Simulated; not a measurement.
# Honeycomb PAs bilayer (like faces together) in a perpendicular field

Wanted: the out-of-plane response of the honeycomb PAs bilayer (like faces together). A positive field points along +c.

Method: plane-wave DFT, PBE-D3(BJ), built-in PAW, in the first sound run; inputs show where later runs differ.

### Step 1. Starting point

The cell holds 4 atoms: 2 As and 2 P. Its edges and angles: a = 3.440 Å, b = 3.440 Å, c = 42.640 Å, α = 90.0°, β = 90.0°, γ = 120.0°. Regions: layer 1: honeycomb PAs, 2 atoms (1 As and 1 P); layer 2: honeycomb PAs, 2 atoms (1 As and 1 P). Vacuum lies along c.

### Step 2. Relaxing the slab

The starting cell is a guess, so the in-plane lattice and the atoms are relaxed first, with the slab cut off from its images along the normal.

The input, input.yaml:

```yaml
crystal:
  lattice:
    - [3.44, 0.0, 0.0]
    - [-1.72, 2.979127389, 0.0]
    - [0.0, 0.0, 42.6400000011]
  atoms:
    - { symbol: As, position: [0.6666666667, 0.3333333333, 0.4315196998] }
    - { symbol: P, position: [0.3333333333, 0.6666666667, 0.4624765478] }
    - { symbol: As, position: [0.0, 0.0, 0.5684803002] }
    - { symbol: P, position: [0.6666666667, 0.3333333333, 0.5375234522] }
  periodic: [true, true, false]
kpoints:
  mp_grid: { grid: [12, 12, 1] }
hamiltonian:
  xc: pbe
  dispersion: d3bj
scf:
  occupations: { method: fermi_dirac, width: 0.05 }
  convergence: { dr2_threshold: 1.0e-09 }
relax:
  f_tol: 0.004
  max_steps: 90
  cell: {}
output:
  write_potential: true
  write_density: true
  volumetric_format: npy
```

The run is started by

```sh
$ dft run input.yaml --threads 4 --pin off --max-ram 6144MiB --backend cpu --events-out ev --progress --plain --runs-dir out
```

Numbers of over 12 decimals in the logs are rounded to 6 here.

Output:

```text
Warning: relax.cell: scf.convergence.dr2_threshold = 1e-9 eV is looser than the 1.59422507884e-10 eV advised for a relaxation that steers and ends on the stress (1e-10 eV for each atom of the cell: 4, times the square of relax.cell.stress_2d_tol = 0.05 N/m over 15.8 Å (the atoms' height at the walk's start and 5 Å past either face), 3.157e-2 GPa, over a crystal's default 0.05). What an SCF threshold leaves in a stress goes as its square root, and in the free energy as the threshold itself, and one threshold admits the most on a small cell: [figures from the program's tests cut] Set scf.convergence.dr2_threshold to 1.59422507884e-10 eV or tighter. [rest of the remark cut]
Engine: dft, x86_64-unknown-linux-gnu
Pseudopotentials: kind: paw
Pseudopotential: As, paw, valence charge 15, recommended cutoff 420 eV (normal), As.paw
Pseudopotential: P, paw, valence charge 5, recommended cutoff 420 eV (normal), P.paw
Functional definition: PBE
  parameter kappa = 0.804
  parameter beta = 0.066725
  exchange = pbe_x(kappa = kappa, mu = beta*pi^2/3)
  correlation = pbe_c(beta = beta)
Crystal: 4 atoms, lattice volume = 436.983 Å³
Basis set: ecut = 420 eV, 8495 PW (Γ), exchange–correlation on 48×48×576 points (8 copies of the dense FFT grid, shifted against one another)
Bands: 24, of which v1, the nominal top of the filled ones, is band 20 counted from 1 (19 counted from 0)
Symmetry: 6 space group operations
Space group: P3m1 (ITA 156), of the structure as read, at distance tolerance 7.6e-5 Å
k-points: 19 of 144 (time reversal used)
Non-local potential: As, projectors of the file, l = 0: 2, l = 1: 2, l = 2: 3, l = 3: 1
Non-local potential: P, projectors of the file, l = 0: 2, l = 1: 2, l = 2: 2
PAW form: soft (Blöchl's): semilocal exchange-correlation on the pseudo side does not see the compensation charge
PAW one-centre angular grid: As, 590 points (default); XC on 64 Gauss nodes
PAW one-centre angular grid: P, 110 points (default); XC on 64 Gauss nodes
Initial density: superposition of atomic densities (neutral atoms: chi_scale 0, normalization atom), corrected by the library's trained network
Initial wavefunctions: pseudopotential atomic-orbital guess
Functional: x = pbe(κ = 0.804, μ = 0.219515), c = pbe(β = 0.066725)
SCF iter   1: F=—  HF=-11224.462784 eV  |F-HF|=—  |Δ(HF+E_count)|=         —  Δρ=1.11e-3  dr2=2.40e-2  ethr=1.77e-3  ⟨swp⟩=11.7  Hψ=2849  notcnv=0
preconditioner: auto → Resta (q_TF=auto, 1.832 Å⁻¹)  ε∞=1.9  [insulator: Δε(μ)=1.025 eV  Ē_g=8.504 eV  σ=0.050 eV  W_gap=1.00  n_scr=24 (ndim 8)  ℏωp=7.9 eV  f_vac=0.765  D(μ)=0.00/eV (n_scr^D=0)  ε∞_Penn≈1.9  vacuum switching on, ρ_ref=5.2e-3 e/Å³]
SCF iter   2: F=—  HF=-11224.464354 eV  |F-HF|=—  |Δ(HF+E_count)|=   1.57e-3  Δρ=1.09e-3  dr2=3.93e-2  ethr=6.01e-5  ⟨swp⟩=3.5  Hψ=1064  notcnv=0
SCF iter   3: F=—  HF=-11224.459629 eV  |F-HF|=—  |Δ(HF+E_count)|=   4.72e-3  Δρ=3.54e-4  dr2=5.66e-4  ethr=6.01e-5  ⟨swp⟩=2.4  Hψ=629  notcnv=0
SCF iter   4: F=—  HF=-11224.459911 eV  |F-HF|=—  |Δ(HF+E_count)|=   2.81e-4  Δρ=1.24e-4  dr2=4.34e-4  ethr=1.41e-6  ⟨swp⟩=4.0  Hψ=1034  notcnv=0
SCF iter   5: F=—  HF=-11224.459916 eV  |F-HF|=—  |Δ(HF+E_count)|=   5.03e-6  Δρ=9.12e-5  dr2=3.23e-4  ethr=1.09e-6  ⟨swp⟩=2.1  Hψ=551  notcnv=0
SCF iter   6: F=—  HF=-11224.459891 eV  |F-HF|=—  |Δ(HF+E_count)|=   2.48e-5  Δρ=3.94e-5  dr2=4.18e-5  ethr=8.08e-7  ⟨swp⟩=1.8  Hψ=526  notcnv=0
SCF iter   7: F=—  HF=-11224.459885 eV  |F-HF|=—  |Δ(HF+E_count)|=   5.51e-6  Δρ=1.01e-5  dr2=2.48e-6  ethr=1.05e-7  ⟨swp⟩=2.3  Hψ=607  notcnv=0
SCF iter   8: F=—  HF=-11224.459892 eV  |F-HF|=—  |Δ(HF+E_count)|=   6.29e-6  Δρ=2.22e-6  dr2=5.07e-8  ethr=6.19e-9  ⟨swp⟩=2.5  Hψ=702  notcnv=0
SCF iter   9: F=—  HF=-11224.459892 eV  |F-HF|=—  |Δ(HF+E_count)|=   2.72e-8  Δρ=5.17e-7  dr2=5.05e-9  ethr=1.27e-10  ⟨swp⟩=3.5  Hψ=997  notcnv=0
SCF iter  10: F=-11224.459892 eV  HF=-11224.459892 eV  |F-HF|=5.64e-11  |Δ(HF+E_count)|=  3.27e-10  Δρ=1.08e-7  dr2=8.60e-11  ethr=2.50e-12  ⟨swp⟩=11.2  Hψ=3410  notcnv=0
SCF 1 converged in 10 iterations: F = -11224.459892 eV  dr2 = 8.60e-11
  greatest PAW one-centre occupation: 0.999 electrons in one spin orbital (limit 2), on the As atom at site 0 (counted from 0), in its partial waves of l = 2
relax step   1: F+E_penalty+E_count = -11224.45989159 eV  Δ(F+E_penalty+E_count) = +0.000e0 eV  max|allowed force component| = 5.780e-2 eV/Å  Δτ_max = 0.0000 Å  P = -0.609 N/m  Ω = 436.983 Å³  fix = [c, alpha, beta]  reactions: c -0.000 N/m  (10 SCF iters, accepted)
Crystal: 4 atoms, lattice volume = 433.297 Å³
Basis set: ecut = 420 eV, 8435 PW (Γ), exchange–correlation on 48×48×576 points (8 copies of the dense FFT grid, shifted against one another)
Initial density: handed on by an earlier stage of this run
Initial wavefunctions: those handed on with the density
iter 1 solved again at ethr=2.20e-4 eV; its pass at ethr=3.10e-3 eV (dr2=8.78e-2 eV) is discarded
SCF iter   1: F=—  HF=-11224.480733 eV  |F-HF|=—  |Δ(HF+E_count)|=         —  Δρ=6.45e-3  dr2=8.79e-2  ethr=2.20e-4  ⟨swp⟩=2.2  Hψ=3641  notcnv=0  defer=2
preconditioner: auto → Resta (q_TF=auto, 1.834 Å⁻¹)  ε∞=1.9  [insulator: Δε(μ)=0.673 eV  Ē_g=8.534 eV  σ=0.050 eV  W_gap=1.00  n_scr=24 (ndim 8)  ℏωp=8.0 eV  f_vac=0.773  D(μ)=0.01/eV (n_scr^D=0)  ε∞_Penn≈1.9  vacuum switching on, ρ_ref=5.3e-3 e/Å³]
SCF iter   2: F=—  HF=-11224.484862 eV  |F-HF|=—  |Δ(HF+E_count)|=   4.13e-3  Δρ=3.31e-3  dr2=4.16e-2  ethr=2.20e-4  ⟨swp⟩=3.4  Hψ=732  notcnv=0  defer=2
SCF iter   3: F=—  HF=-11224.492658 eV  |F-HF|=—  |Δ(HF+E_count)|=   7.80e-3  Δρ=2.11e-3  dr2=7.89e-2  ethr=1.04e-4  ⟨swp⟩=3.6  Hψ=813  notcnv=0  defer=2
SCF iter   4: F=—  HF=-11224.485375 eV  |F-HF|=—  |Δ(HF+E_count)|=   7.28e-3  Δρ=3.48e-4  dr2=4.56e-3  ethr=1.04e-4  ⟨swp⟩=3.1  Hψ=718  notcnv=0  defer=2
SCF iter   5: F=—  HF=-11224.485070 eV  |F-HF|=—  |Δ(HF+E_count)|=   3.05e-4  Δρ=2.15e-4  dr2=2.58e-4  ethr=1.14e-5  ⟨swp⟩=2.5  Hψ=660  notcnv=0
SCF iter   6: F=—  HF=-11224.485094 eV  |F-HF|=—  |Δ(HF+E_count)|=   2.37e-5  Δρ=4.78e-5  dr2=2.24e-5  ethr=6.45e-7  ⟨swp⟩=2.4  Hψ=714  notcnv=0
SCF iter   7: F=—  HF=-11224.485092 eV  |F-HF|=—  |Δ(HF+E_count)|=   2.29e-6  Δρ=1.31e-5  dr2=8.18e-7  ethr=5.59e-8  ⟨swp⟩=2.8  Hψ=739  notcnv=0
SCF iter   8: F=—  HF=-11224.485099 eV  |F-HF|=—  |Δ(HF+E_count)|=   7.41e-6  Δρ=4.86e-6  dr2=9.76e-8  ethr=2.04e-9  ⟨swp⟩=3.2  Hψ=974  notcnv=0
SCF iter   9: F=—  HF=-11224.485099 eV  |F-HF|=—  |Δ(HF+E_count)|=   1.10e-7  Δρ=1.32e-6  dr2=7.60e-9  ethr=2.44e-10  ⟨swp⟩=2.8  Hψ=900  notcnv=0
[...]
SCF iter   3: F=—  HF=-11224.491428 eV  |F-HF|=—  |Δ(HF+E_count)|=   2.86e-3  Δρ=7.82e-4  dr2=1.91e-2  ethr=8.42e-5  ⟨swp⟩=3.1  Hψ=822  notcnv=0
SCF iter   4: F=—  HF=-11224.489274 eV  |F-HF|=—  |Δ(HF+E_count)|=   2.15e-3  Δρ=2.94e-4  dr2=2.41e-3  ethr=4.77e-5  ⟨swp⟩=2.0  Hψ=563  notcnv=0
SCF iter   5: F=—  HF=-11224.488956 eV  |F-HF|=—  |Δ(HF+E_count)|=   3.18e-4  Δρ=7.24e-5  dr2=1.23e-4  ethr=6.03e-6  ⟨swp⟩=2.2  Hψ=619  notcnv=0
SCF iter   6: F=—  HF=-11224.488944 eV  |F-HF|=—  |Δ(HF+E_count)|=   1.24e-5  Δρ=1.27e-5  dr2=3.99e-6  ethr=3.08e-7  ⟨swp⟩=2.6  Hψ=734  notcnv=0
SCF iter   7: F=—  HF=-11224.488954 eV  |F-HF|=—  |Δ(HF+E_count)|=   1.01e-5  Δρ=4.00e-6  dr2=2.28e-7  ethr=9.99e-9  ⟨swp⟩=3.2  Hψ=848  notcnv=0
SCF iter   8: F=—  HF=-11224.488954 eV  |F-HF|=—  |Δ(HF+E_count)|=   3.41e-8  Δρ=1.14e-6  dr2=1.65e-8  ethr=5.70e-10  ⟨swp⟩=3.2  Hψ=819  notcnv=0
SCF iter   9: F=-11224.488954 eV  HF=-11224.488954 eV  |F-HF|=8.28e-10  |Δ(HF+E_count)|=   6.20e-9  Δρ=2.72e-7  dr2=8.88e-10  ethr=2.50e-12  ⟨swp⟩=9.5  Hψ=3932  notcnv=0
SCF 3 converged in 9 iterations: F = -11224.488954 eV  dr2 = 8.88e-10
relax step   3: F+E_penalty+E_count = -11224.48895415 eV  Δ(F+E_penalty+E_count) = -3.855e-3 eV  max|allowed force component| = 9.281e-2 eV/Å  Δτ_max = 0.1994 Å  P = +0.740 N/m  Ω = 436.547 Å³  energy of the carried Pulay correction = +1.078e-5 eV  fix = [c, alpha, beta]  reactions: c +0.000 N/m  (9 SCF iters, accepted)
[...]
relax step   4: F+E_penalty+E_count = -11224.49242890 eV  Δ(F+E_penalty+E_count) = -3.475e-3 eV  max|allowed force component| = 6.041e-2 eV/Å  Δτ_max = 0.0743 Å  P = +0.138 N/m  Ω = 438.126 Å³  energy of the carried Pulay correction = -2.820e-5 eV  fix = [c, alpha, beta]  reactions: c +0.000 N/m  (10 SCF iters, accepted)
[...]
relax step   5: F+E_penalty+E_count = -11224.49264140 eV  Δ(F+E_penalty+E_count) = -2.125e-4 eV  max|allowed force component| = 9.354e-3 eV/Å  Δτ_max = 0.0063 Å  P = +0.068 N/m  Ω = 438.332 Å³  energy of the carried Pulay correction = -3.327e-5 eV  fix = [c, alpha, beta]  reactions: c +0.000 N/m  (9 SCF iters, accepted)
[...]
relax step   6: F+E_penalty+E_count = -11224.49266090 eV  Δ(F+E_penalty+E_count) = -1.951e-5 eV  max|allowed force component| = 5.978e-4 eV/Å  Δτ_max = 0.0035 Å  P = +0.006 N/m  Ω = 438.743 Å³  energy of the carried Pulay correction = -4.339e-5 eV  fix = [c, alpha, beta]  reactions: c +0.000 N/m  (7 SCF iters, accepted)
Initial wavefunctions: pseudopotential atomic-orbital guess (no wavefunctions were taken with the density)
iter 1 solved again at ethr=4.92e-7 eV; its pass at ethr=3.10e-3 eV (dr2=1.97e-4 eV) is discarded
SCF iter   1: F=—  HF=-11224.492695 eV  |F-HF|=—  |Δ(HF+E_count)|=         —  Δρ=2.49e-6  dr2=3.48e-9  ethr=4.92e-7  ⟨swp⟩=5.9  Hψ=4864  notcnv=0
eigensolver tolerance schedule: the retry pair's looser diagonalisation over-reported the residual by 56559.94 of it (diagonalisation noise at an unbounded share of the residual, at the tolerance the schedule requests for it); recorded, not acted on — ethr = c·dr2/N_el stays at c = 1.0e-1
preconditioner: auto → LDOS  [insulator: Δε(μ)=0.306 eV  Ē_g=8.538 eV  σ=0.050 eV  W_gap=0.91  n_scr=24 (ndim 8)  ℏωp=7.9 eV  f_vac=0.778  D(μ)=0.19/eV (n_scr^D=2)  ε∞_Penn≈1.9  β→1.0]
SCF iter   2: F=—  HF=-11224.492711 eV  |F-HF|=—  |Δ(HF+E_count)|=   1.61e-5  Δρ=1.19e-6  dr2=9.21e-9  ethr=8.69e-12  ⟨swp⟩=6.1  Hψ=1894  notcnv=0
SCF iter   3: F=—  HF=-11224.492711 eV  |F-HF|=—  |Δ(HF+E_count)|=   9.67e-9  Δρ=4.32e-7  dr2=1.72e-9  ethr=8.69e-12  ⟨swp⟩=2.2  Hψ=844  notcnv=0
SCF iter   4: F=—  HF=-11224.492711 eV  |F-HF|=—  |Δ(HF+E_count)|=   8.35e-9  Δρ=3.34e-7  dr2=3.98e-9  ethr=4.30e-12  ⟨swp⟩=3.2  Hψ=733  notcnv=0  recentre
SCF iter   5: F=-11224.492711 eV  HF=-11224.492711 eV  |F-HF|=1.07e-8  |Δ(HF+E_count)|=   2.16e-9  Δρ=6.72e-8  dr2=6.85e-11  ethr=2.50e-12  ⟨swp⟩=12.4  Hψ=3680  notcnv=0
SCF 7 converged in 5 iterations: F = -11224.492711 eV  dr2 = 6.85e-11
relax step   7: F+E_penalty+E_count = -11224.49271143 eV  Δ(F+E_penalty+E_count) = -5.053e-5 eV  max|allowed force component| = 6.084e-4 eV/Å  Δτ_max = 0.0000 Å  P = +0.007 N/m  Ω = 438.743 Å³  fix = [c, alpha, beta]  reactions: c +0.000 N/m  stress off target by 7.10e-3 N/m on what of the cell is left free  SCF on the basis re-selected at this cell (its energy is not comparable with the rows above)  (5 SCF iters)
basis re-selected at this cell: Δ(F+E_penalty+E_count) = -5.053e-5 eV, ΔP = +0.001 N/m vs the last step (what re-selecting the basis moved, of the pressure what is left beyond the Pulay correction that the steps carried, after the strain that the cell walked since its last selection, with what the two solves' SCF thresholds leave and, on support functions, any second-order correction that the steps lacked; it is no m [...]
WARN: The input density's exchange-correlation potential varies sharply where the density is thin. Do not read a vacuum level from v_tot or v_xc, or from such a field of the output density. On a cell that repeats whose density bears no net charge and no dipole along the vacuum's axis use v_es (v_loc + v_h of the components); under efield.dipole_correction with no amplitude use v_es + v_field, which holds any external [...]
SCF converged after 5 iterations
Free energy (F): -11224.492711 eV
Harris-Foulkes:  -11224.492711 eV  (|F-HF|=1.07e-8)
Internal energy: -11224.490538 eV  (E = F + TS)
E sigma→0 (E₀):  -11224.491625 eV
Entropy (-TS):   -0.002173 eV (-0.543 meV/atom)
Fermi energy:    -4.189497 eV
--- Per-component energies (eV) ---
  E_band       = -1025.733617
  E_kinetic    = 343.214769
  E_local      = -115597.947811  (includes V_loc(G=0)·N_el)
  E_nonlocal   = -1272.837252
  E_hartree    = 57664.757118
  E_xc         = -279.935017
  E_vxc        = -277.918423  (∫ρ·V_xc dr)
  E_paw        = -4808.275415  (= ΣΔE_a)
  E_vpaw       = 450.241653  (= ΣTr[D̂ρ^β])
  E_aug_tail   = 0.000023  (compensation charges beyond the density's cutoff)
  E_ewald      = 52727.697200
  E_disp       = -1.164152  (pairwise vdW)
  E_smearing   = -0.002173  (= −TS)
  E_closure    = 0.000000  (closes the sum)
  Σ components = -11224.492711   (vs F -11224.492711, Δ=0.00e0)
--- Forces (eV/Å), atoms counted from 1 ---
  atom   1  As    -0.00000000     0.00000000     0.00060832
  atom   2  P      0.00000000    -0.00000000     0.00009857
  atom   3  As     0.00000000     0.00000000    -0.00029755
  atom   4  P      0.00000000    -0.00000000    -0.00040957
  max |Σ_I F_I| component: 2.36e-7 eV/Å
--- 2D stress c σ (N/m, compression-positive) ---
        0.007097      -0.000000      -0.000000
        0.000000       0.007097      -0.000000
       -0.000000      -0.000000       0.000000
  P = ½ c Tr σ = 0.0071 N/m
--- Band table (eV; the first three rows and the last of 19) ---
  k-point 0: bands = [... 16 lower, -5.7201, -5.5082, -5.5082, -4.4787, -2.8511, -2.3576, -2.0015, -2.0015]
  k-point 1: bands = [... 16 lower, -6.3171, -5.9584, -5.7150, -4.3460, -2.4930, -2.3399, -1.7686, -1.6528]
  k-point 2: bands = [... 16 lower, -6.4908, -6.4670, -6.1871, -4.5527, -2.9982, -2.7535, -1.3530, -0.8795]
  k-point 18: bands = [... 16 lower, -8.2600, -7.6929, -7.4429, -6.7855, -3.7082, -3.2331, -1.1436, -0.4121]
  the weakly bound empty levels are not read free of the cell's end (no_gap_told)
--- Relaxed structure (6 steps of the walk, 6 accepted, 1 SCFs on fresh bases) ---
  F+E_penalty+E_count = -11224.49271143 eV   max|allowed force component| = 6.084e-4 eV/Å   (the final SCF, on the basis selected at the relaxed cell)
  cell:  # Å, volume = 438.7427 Å³
    - [3.446919, 0, 0]
    - [-1.723459, 2.985119, 0]
    - [0, 0, 42.6400000011]
  atoms:
    - { symbol: As, position: [0.666667, 0.333333, 0.438835] }
    - { symbol: P, position: [0.333333, 0.666667, 0.469790] }
    - { symbol: As, position: [1.0548785381558434e-17, -9.25185853848912e-17, 0.561070] }
    - { symbol: P, position: [0.666667, 0.333333, 0.530305] }
```

Wall time 25 s (4 threads of Intel Xeon Platinum 8375C at 2.90GHz (Ice Lake), shared host); peak memory 0.79 GiB; 98 s of CPU time.

Relaxation path:

```
step  energy less that of the first step (eV)  largest force component (eV/Å)  volume (Å³)
   1                                   0.0000                          0.0578       436.98
   2                                  -0.0252                          0.1400       433.30
   3                                  -0.0291                          0.0928       436.55
   4                                  -0.0325                          0.0604       438.13
   5                                  -0.0327                          0.0094       438.33
   6                                  -0.0328                          0.0006       438.74
  7*                                  -0.0328                          0.0006       438.74
```

Relaxation steps marked * repeat the geometry before them on a plane-wave basis chosen anew for their cell, so energy and pressure can jump there.

The run keeps the 6 symmetry operations that it works with, so distortions that break them were not tested.

```
cell as run  before  after  change
      a (Å)   3.440  3.447  +0.2 %
      b (Å)   3.440  3.447  +0.2 %
```

The atoms that moved most (Å, along periodic axes as changes of fractional coordinates times the final cell, across vacuum about the mean position):

```
atom     dx     dy      dz  length
 As3  0.000  0.000  -0.316   0.316
 As1  0.000  0.000   0.312   0.312
  P2  0.000  0.000   0.312   0.312
  P4  0.000  0.000  -0.308   0.308
```

Final coordinates:

```cif
data_structure
_symmetry_space_group_name_H-M 'P 1'
_symmetry_Int_Tables_number 1
_cell_length_a 3.4469
_cell_length_b 3.4469
_cell_length_c 42.6400
_cell_angle_alpha 90.000
_cell_angle_beta 90.000
_cell_angle_gamma 120.000
_cell_volume 438.74
loop_
_atom_site_label
_atom_site_type_symbol
_atom_site_fract_x
_atom_site_fract_y
_atom_site_fract_z
_atom_site_occupancy
As1 As 0.66667 0.33333 0.43884 1
P2 P 0.33333 0.66667 0.46979 1
As3 As 0.00000 0.00000 0.56107 1
P4 P 0.66667 0.33333 0.53030 1
```

This step gave:

* energy at zero smearing: -11224.4916 eV

The lattice constant a goes from 3.440 to 3.447 Å.

(Continued in part 2 of 4.)

[Logs are printed without paths, hosts, clocks, repeated set-up lines and the standing remarks that a program may print on its own settings, such as how far it seeks lower states.]

[Hosts, paths, dates, database ids (printed as entryN), source tags and the programs' standing remarks are cut or masked in the printed files.]

[Maps of the electrostatic potential energy from the program leave out the sawtooth potential of an applied field or a dipole correction, so their vacuum need not be flat; planar profiles and work functions include it.]
